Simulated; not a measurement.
# Metal on semiconductor: SiC/GaN/Hf, part 2 of 5

Wanted: barrier heights, local density of states and T(E) for SiC/GaN/Hf. The semiconductor is SiC zinc blende(111), undoped, with its far face capped by hydrogen, and the metal is Hf hcp(0001), with GaN wurtzite(0001) between them (whole bilayers). After relaxation the nearest pair at the metal is Hf–Ga at 3.02 Å, at a slant. The common net has a side of 3.097 Å, which strains the semiconductor by +0.0 %, the layer between by -3.8 % and the metal by -3.2 %, against typed lattice constants near PBE's. The first steps treat the bulk crystals alone.

PBE DFT, plane waves, PAW files (the session's first sound run).

So far. Step 2 (The strained electrode, 6 atoms, electrode SiC zinc …): Little changed from the start: no atom moved by 0.005 Å and no cell edge by 0.1 %.

## 4. Relaxing the interfaces

System of this step: SiC/GaN/Hf. The cell holds 20 atoms: 3 C, 3 Si, 4 N, 4 Ga, 5 Hf and 1 H. Its edges and angles: a = 3.097 Å, b = 3.097 Å, c = 45.053 Å, α = 90.0°, β = 90.0°, γ = 120.0°. Vacuum lies along c.

The bonds at the contact set its dipole, and with it the barrier heights, so the interface is relaxed first in a short slab. The dipole correction removes the field between the unlike outer faces.

File input.yaml:

```yaml
crystal:
  lattice:
    - [3.097, 0.0, 0.0]
    - [-1.5485, 2.6820806755, 0.0]
    - [0.0, 0.0, 45.0532158185]
  atoms:
    - { symbol: C, position: [0.0, 0.0, 0.1775677908] }
    - { symbol: Si, position: [0.33333333, 0.66666667, 0.1916004581] }
    - { symbol: C, position: [0.33333333, 0.66666667, 0.2336984603] }
    - { symbol: Si, position: [0.66666667, 0.33333333, 0.2477311276] }
    - { symbol: C, position: [0.66666667, 0.33333333, 0.2898291298] }
    - { symbol: Si, position: [0.0, 0.0, 0.3038617971] }
    - { symbol: "N", position: [0.0, 0.0, 0.3453682682] }
    - { symbol: Ga, position: [0.33333333, 0.66666667, 0.3600565406] }
    - { symbol: "N", position: [0.33333333, 0.66666667, 0.4050766924] }
    - { symbol: Ga, position: [0.0, 0.0, 0.4197649648] }
    - { symbol: "N", position: [0.0, 0.0, 0.4647851166] }
    - { symbol: Ga, position: [0.33333333, 0.66666667, 0.479473389] }
    - { symbol: "N", position: [0.33333333, 0.66666667, 0.5244935408] }
    - { symbol: Ga, position: [0.0, 0.0, 0.5391818132] }
    - { symbol: Hf, position: [0.33333333, 0.66666667, 0.5932018327] }
    - { symbol: Hf, position: [0.0, 0.0, 0.6505094268] }
    - { symbol: Hf, position: [0.33333333, 0.66666667, 0.707817021] }
    - { symbol: Hf, position: [0.0, 0.0, 0.7651246151] }
    - { symbol: Hf, position: [0.33333333, 0.66666667, 0.8224322092] }
    - { symbol: H, position: [0.0, 0.0, 0.1531522195] }
kpoints:
  mp_grid: { grid: [8, 8, 1] }
scf:
  occupations: { method: fermi_dirac, width: 0.1 }
  max_iter: 150
hamiltonian:
  xc: pbe
efield:
  axis: 3
  dipole_correction: true
relax:
  f_tol: 0.04
  max_steps: 60
output:
  forces: true
```

Run with:

```sh
$ dft run input.yaml --threads 4 --pin off --max-ram 16384MiB --backend cpu --events-out ev --progress --plain --runs-dir out
```

Numbers of over 12 decimals in the logs are rounded to 6 here.

Log:

```text
[...]
Crystal: 20 atoms, lattice volume = 374.230 Å³
Basis set: ecut = 420 eV, 7255 PW (Γ), exchange–correlation on 48×48×640 points (8 copies of the dense FFT grid, shifted against one another)
Bands: 137, of which v1, the nominal top of the filled ones, is band 114 counted from 1 (113 counted from 0)
Symmetry: 6 space group operations
[...]
k-points: 10 of 64 (time reversal used)
[...]
SCF iter   1: F=—  HF=-97954.737376 eV  |F-HF|=—  |Δ(HF+E_count)|=         —  Δρ=7.54e-3  dr2=1.77e1  ethr=1.77e-3  p=-0.043 e·Å  D=-2.09e-2 V/Å  ΔV_dip=0.94 eV  dr2_dipole=7.56e0  V_vac-E_F(+/−)=4.53/3.58 eV  ⟨swp⟩=6.7  Hψ=5614  notcnv=0  defer=46
efield: sawtooth ramp at fractional position 0.9378 (placed from the atoms, in the widest stretch of the axis that holds none; the zero of the levels goes with the place), width 0.1000; the density the first Hamiltonian is built on has a dipole p = -0.043 e·Å; the dipole correction subtracts the counter field D = -2.09e-2 V/Å, which shifts the + side's vacuum level by +0.94 eV against the − side's; the planar-averaged density in the ramp window peaks in size at 2.8e-4 e/Å³
[...]
SCF iter   2: F=—  HF=-98137.211654 eV  |F-HF|=—  |Δ(HF+E_count)|=    1.82e2  Δρ=2.22e-1  dr2=4.93e4  ethr=1.77e-3  p=-0.709 e·Å  D=-3.43e-1 V/Å  ΔV_dip=15.45 eV  dr2_dipole=6.48e4  V_vac-E_F(+/−)=10.10/-5.35 eV  ⟨swp⟩=29.6  Hψ=18613  notcnv=0  defer=76  recentre
[...]
SCF iter  21: F=-97954.177911 eV  HF=-97954.177934 eV  |F-HF|=2.34e-5  |Δ(HF+E_count)|=   1.81e-5  Δρ=1.36e-5  dr2=1.66e-5  ethr=1.76e-8  p=-0.106 e·Å  D=-5.12e-2 V/Å  ΔV_dip=2.30 eV  dr2_dipole=7.28e-6  V_vac-E_F(+/−)=4.42/2.12 eV  ⟨swp⟩=4.3  Hψ=5556  notcnv=0
WARN: efield: at this solve's end the planar-averaged density reaches 1.59e-4 e/Å³ inside the ramp window [0.9156, 0.0600] (bound 1e-5 e/Å³), and -1.51e-5 e/Å³ on another of its planes; the window's nearer edge stands 4.20 Å from this solve's nearest atom along the axis. Its work functions, free energy, forces, stress, dipole, levels and responses can be off, and this figure does not tell by how much. The cell may have no vacuum along `efield.axis`. A short vacuum, a low `basis.ecutwfc` or `basis.ecutrho_ratio` and negative occupations (`scf.occupations.method`) can put density there. See the manual's quickstart, § The vacuum guard
SCF 1 converged in 21 iterations: F = -97954.177911 eV  dr2 = 1.66e-5
[...]
relax step   1: F+E_penalty+E_count = -97954.17791058 eV  Δ(F+E_penalty+E_count) = +0.000e0 eV  max|allowed force component| = 1.878e0 eV/Å  Δτ_max = 0.0000 Å  (21 SCF iters, dr2 threshold 4.00e-5 eV, accepted)
[...]
SCF iter   1: F=—  HF=-97954.653713 eV  |F-HF|=—  |Δ(HF+E_count)|=         —  Δρ=9.41e-3  dr2=3.27e0  ethr=1.43e-3  p=-0.106 e·Å  D=-5.12e-2 V/Å  ΔV_dip=2.30 eV  dr2_dipole=9.89e-2  V_vac-E_F(+/−)=4.46/2.15 eV  ⟨swp⟩=1.0  Hψ=5731  notcnv=0  defer=32
efield: sawtooth ramp at fractional position 0.9378 (handed on by an earlier solve), width 0.1000; the density the first Hamiltonian is built on has a dipole p = -0.106 e·Å; the dipole correction subtracts the counter field D = -5.12e-2 V/Å, which shifts the + side's vacuum level by +2.30 eV against the − side's; the planar-averaged density in the ramp window peaks in size at 1.1e-4 e/Å³
[...]
SCF iter   2: F=—  HF=-97954.560302 eV  |F-HF|=—  |Δ(HF+E_count)|=   9.34e-2  Δρ=6.33e-3  dr2=9.32e-1  ethr=1.43e-3  p=-0.160 e·Å  D=-7.73e-2 V/Å  ΔV_dip=3.48 eV  dr2_dipole=5.16e-3  V_vac-E_F(+/−)=4.30/0.82 eV  ⟨swp⟩=4.8  Hψ=3441  notcnv=1  defer=39
[...]
SCF iter   7: F=-97954.443035 eV  HF=-97954.443034 eV  |F-HF|=7.50e-7  |Δ(HF+E_count)|=   2.36e-5  Δρ=8.47e-5  dr2=4.01e-5  ethr=4.41e-8  p=-0.113 e·Å  D=-5.46e-2 V/Å  ΔV_dip=2.46 eV  dr2_dipole=1.35e-6  V_vac-E_F(+/−)=4.39/1.93 eV  ⟨swp⟩=3.9  Hψ=5902  notcnv=0
[...]
SCF 2 converged in 7 iterations: F = -97954.443035 eV  dr2 = 4.01e-5
relax step   2: F+E_penalty+E_count = -97954.44303505 eV  Δ(F+E_penalty+E_count) = -2.651e-1 eV  max|allowed force component| = 1.189e0 eV/Å  Δτ_max = 0.1367 Å  (7 SCF iters, dr2 threshold 1.00e-4 eV, accepted)
[...]
SCF iter   7: F=-97954.637640 eV  HF=-97954.637668 eV  |F-HF|=2.80e-5  |Δ(HF+E_count)|=   2.42e-5  Δρ=8.35e-5  dr2=3.97e-5  ethr=3.89e-8  p=-0.116 e·Å  D=-5.62e-2 V/Å  ΔV_dip=2.53 eV  dr2_dipole=9.39e-6  V_vac-E_F(+/−)=4.43/1.90 eV  ⟨swp⟩=3.0  Hψ=5489  notcnv=0
[...]
SCF 3 converged in 7 iterations: F = -97954.637640 eV  dr2 = 3.97e-5
relax step   3: F+E_penalty+E_count = -97954.63764050 eV  Δ(F+E_penalty+E_count) = -1.946e-1 eV  max|allowed force component| = 7.865e-1 eV/Å  Δτ_max = 0.1304 Å  (7 SCF iters, dr2 threshold 8.83e-5 eV, accepted)
[...]
relax step   4: F+E_penalty+E_count = -97954.66356428 eV  Δ(F+E_penalty+E_count) = -2.592e-2 eV  max|allowed force component| = 1.979e-1 eV/Å  Δτ_max = 0.0736 Å  (6 SCF iters, dr2 threshold 1.00e-4 eV, accepted)
[...]
relax step   5: F+E_penalty+E_count = -97954.66858740 eV  Δ(F+E_penalty+E_count) = -5.023e-3 eV  max|allowed force component| = 3.954e-2 eV/Å  Δτ_max = 0.0482 Å  (7 SCF iters, dr2 threshold 2.48e-6 eV, accepted)
[...]
SCF iter   4: F=-97954.668588 eV  HF=-97954.668588 eV  |F-HF|=4.02e-8  |Δ(HF+E_count)|=   2.28e-7  Δρ=2.47e-6  dr2=6.10e-8  ethr=4.41e-11  p=-0.115 e·Å  D=-5.55e-2 V/Å  ΔV_dip=2.50 eV  dr2_dipole=3.46e-11  V_vac-E_F(+/−)=4.43/1.93 eV  ⟨swp⟩=3.9  Hψ=5846  notcnv=0
[...]
SCF 6 converged in 4 iterations: F = -97954.668588 eV  dr2 = 6.10e-8
relax step   6: F+E_penalty+E_count = -97954.66858782 eV  Δ(F+E_penalty+E_count) = -4.263e-7 eV  max|allowed force component| = 3.973e-2 eV/Å  Δτ_max = 0.0000 Å  (4 SCF iters, accepted)
SCF converged after 4 iterations
Free energy (F): -97954.668588 eV
[...]
Internal energy: -97954.500541 eV  (E = F + TS)
E sigma→0 (E₀):  -97954.584564 eV
Entropy (-TS):   -0.168047 eV (-8.402 meV/atom)
Fermi energy:    9.891532 eV
Dipole field:    D = -0.055468 V/Å  (p = -0.114715 e·Å, saw-weighted, corrected)
Work function:   Φ+ = 4.4310 eV (in doubt: plateau slope 1.7e-2 eV/Å)   Φ− = 1.9344 eV
Levels:          The Fermi level and band energies are counted from a zero that moves with the ramp; work functions are not
Vacuum region:   at the solve's end the planar-averaged density reaches 1.46e-4 e/Å³ inside the ramp window [0.9156, 0.0600] (bound 1e-5 e/Å³), and -1.49e-5 e/Å³ on another of its planes
[...]
--- Forces (eV/Å), atoms counted from 1 ---
  atom   1  C      0.00000000     0.00000000     0.01529249
  atom   2  Si    -0.00000000    -0.00000000    -0.00677039
  atom   3  C      0.00000000     0.00000000    -0.00034100
  atom   4  Si    -0.00000000    -0.00000000    -0.01592739
  atom   5  C      0.00000000     0.00000000     0.01006960
  atom   6  Si    -0.00000000    -0.00000000    -0.00395716
  atom   7  N      0.00000000     0.00000000    -0.00095595
  atom   8  Ga    -0.00000000    -0.00000000     0.03972733
  atom   9  N     -0.00000000    -0.00000000    -0.01827107
  atom  10  Ga     0.00000000     0.00000000     0.00898471
  atom  11  N      0.00000000     0.00000000    -0.01545798
  atom  12  Ga    -0.00000000    -0.00000000    -0.00692424
  atom  13  N     -0.00000000    -0.00000000     0.01632478
  atom  14  Ga     0.00000000     0.00000000     0.00415919
  atom  15  Hf    -0.00000000    -0.00000000    -0.03011705
  atom  16  Hf     0.00000000     0.00000000     0.00232827
  atom  17  Hf    -0.00000000    -0.00000000     0.00343508
  atom  18  Hf     0.00000000     0.00000000     0.01749350
  atom  19  Hf    -0.00000000    -0.00000000    -0.00567868
  atom  20  H     -0.00000000    -0.00000000    -0.01338285
  max |Σ_I F_I| component: 3.12e-5 eV/Å
--- Relaxed structure (6 steps of the walk, 6 accepted, 0 SCFs on fresh bases) ---
  F+E_penalty+E_count = -97954.66858782 eV   max|allowed force component| = 3.973e-2 eV/Å
  atoms:
    - { symbol: C, position: [-5.648951019982952e-17, 1.3045120299463229e-17, 0.179188] }
    - { symbol: Si, position: [0.333333, 0.666667, 0.192375] }
    - { symbol: C, position: [0.333333, 0.666667, 0.234504] }
    - { symbol: Si, position: [0.666667, 0.333333, 0.248233] }
    - { symbol: C, position: [0.666667, 0.333333, 0.290650] }
    - { symbol: Si, position: [-5.7419408910772e-17, 1.304512029946322e-17, 0.303754] }
    - { symbol: N, position: [-5.835667050848178e-17, 1.304512029946321e-17, 0.343520] }
    - { symbol: Ga, position: [0.333333, 0.666667, 0.360638] }
    - { symbol: N, position: [0.333333, 0.666667, 0.403022] }
    - { symbol: Ga, position: [-5.721337592507542e-17, 1.3045120299463209e-17, 0.420040] }
    - { symbol: N, position: [-5.859232029340763e-17, 1.3045120299463209e-17, 0.462499] }
    - { symbol: Ga, position: [0.333333, 0.666667, 0.479469] }
    - { symbol: N, position: [0.333333, 0.666667, 0.521916] }
    - { symbol: Ga, position: [-5.694187257248168e-17, 1.30451202994632e-17, 0.539961] }
    - { symbol: Hf, position: [0.333333, 0.666667, 0.594106] }
    - { symbol: Hf, position: [-5.773868167955316e-17, 1.304512029946319e-17, 0.649809] }
    - { symbol: Hf, position: [0.333333, 0.666667, 0.708194] }
    - { symbol: Hf, position: [-5.637751683312065e-17, 1.3045120299463186e-17, 0.766952] }
    - { symbol: Hf, position: [0.333333, 0.666667, 0.821247] }
    - { symbol: H, position: [-5.655587279469096e-17, 1.3045120299463229e-17, 0.154649] }
```

It took 67 s on 4 threads of Intel Xeon Platinum 8488C (Sapphire Rapids), shared host; peak memory 1.5 GiB.

This run has no spin polarisation although its electron count is odd.

The steps of the relaxation:

| step | energy less that of the first step (eV) | largest force component (eV/Å) |
| --- | --- | --- |
| 1 | 0.0000 | 1.8784 |
| 2 | -0.2651 | 1.1885 |
| 3 | -0.4597 | 0.7865 |
| 4 | -0.4857 | 0.1979 |
| 5 | -0.4907 | 0.0395 |
| 6 | -0.4907 | 0.0397 |

Forces are held to the 6 operations that the run works with; a distortion that breaks them can't arise in this run.

The atoms that moved most (Å):

| atom | dx | dy | dz | length |
| --- | --- | --- | --- | --- |
| N13 | 0.000 | 0.000 | -0.116 | 0.116 |
| N11 | 0.000 | 0.000 | -0.103 | 0.103 |
| N9 | 0.000 | 0.000 | -0.093 | 0.093 |
| N7 | 0.000 | 0.000 | -0.083 | 0.083 |
| Hf18 | 0.000 | 0.000 | 0.082 | 0.082 |
| C1 | 0.000 | 0.000 | 0.073 | 0.073 |
| H20 | 0.000 | 0.000 | 0.067 | 0.067 |
| Hf19 | 0.000 | 0.000 | -0.053 | 0.053 |

This step gave:

* free energy: -97954.6686 eV
* Fermi energy: 9.892 eV

The largest force component on a free atom ends at 0.040 eV/Å. At one or more of this run's solves the program warned of density in the dipole ramp over its bound, where dipole, forces and levels can be off.

(Continued in part 3 of 5.)

[Logs are printed without paths, hosts, clocks, repeated set-up lines and the standing remarks that a program may print on its own settings, such as how far it seeks lower states.]

[Hosts, paths, dates, database ids (printed as entryN), source tags and the programs' standing remarks are cut or masked in the printed files.]
